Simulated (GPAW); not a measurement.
# Ga2O2 monolayer: dipole along the normal against field, fitted and tested on a withheld row

System: Ga2O2 monolayer, 2 O and 2 Ga in the cell. Cell as run: a = 3.099, b = 3.099, c = 18.049 Å, angles 90.0, 90.0, 120.0°, 4 atoms. From the study “Screening of a field by Ga2O2 monolayer”.

Method: GPAW, PAW setups; layer in a repeated cell with vacuum, relaxation of atoms and in-plane cell; induced dipole against applied field (GPAW 26.7.0). Settings shared by all rows: cutoff 500 eV. The levels nearest the Fermi level on the mesh lie 1.72 eV apart, so the slab is gapped there: the smearing puts the Fermi level inside the gap, and from either face the ionisation energy is the work function plus 0.96 eV. Both are Kohn-Sham levels on the mesh, and semilocal gaps are too small, so the affinity tends to come out too large and the ionisation energy too small. The layer's cell and atoms come from the relaxation; spin-orbit coupling and temperature are left out.

Computed values, one withheld:

| field (V/Å) | dipole along the normal (e·Å) |
| --- | --- |
| -0.2 | -0.0456 |
| -0.1 | -0.0228 |
| -0.05 | -0.0114 |
| 0 | -0.0004 |
| 0.05 | ? |
| 0.1 | 0.0228 |
| 0.2 | 0.0456 |
| 0.3 | 0.0684 |

Q: Fit the rows given and predict the dipole along the normal at field = 0.05 V/Å.

**Law.** In a weak field the induced dipole is proportional to the field, so the points should lie on a straight line whose intercept is the permanent dipole. In symbols, p = c0 + c1 F, with dipole along the normal in e·Å.

**Fit.** Least squares on 7 rows: the means are 0.0357143 for F and 0.00808571 for the value; the sums about the means are Sxx = 0.183571 and Sxy = 0.0418686. So c1 = Sxy/Sxx = 0.228078 and c0 = 0.00808571 − c1 × 0.0357143 = -5.9922e-5.

| field (V/Å) | computed | fit | computed − fit |
| --- | --- | --- | --- |
| -0.2 | -0.0456 | -0.04568 | 0.00008 |
| -0.1 | -0.0228 | -0.02287 | 0.00007 |
| -0.05 | -0.0114 | -0.01146 | 0.00006 |
| 0 | -0.0004 | -0.00006 | -0.00034 |
| 0.1 | 0.0228 | 0.02275 | 0.00005 |
| 0.2 | 0.0456 | 0.04556 | 0.00004 |
| 0.3 | 0.0684 | 0.06836 | 0.00004 |

The slope, 0.228 e Å²/V, is the response of the cell; times 14.40 eV Å it is a polarisability volume α of 3.28 Å³. Over the cell's area of 8.318 Å², 4πα/A = 4.96 Å, which in a slab model is d (1 − 1/ε).

**Prediction.** At field = 0.05 V/Å the law predicts 0.01134 e·Å. The computed value is 0.0114 e·Å, within one unit of its last digit of the prediction. The row lies between fitted rows, so this is an interpolation. The miss is of the size of the rounding of the printed values.

Measured cost of this study's runs, whether or not they are used above (GPAW, whole script, PBE, GaO, 4 atoms, k-mesh 12×12, cutoff 500 eV): 8 runs, 19 to 63 s each, on 1 thread of Arm Neoverse V1, shared host.

[Hosts, paths, dates, database ids (printed as entryN), source tags and the programs' standing remarks are cut or masked in the printed files.]
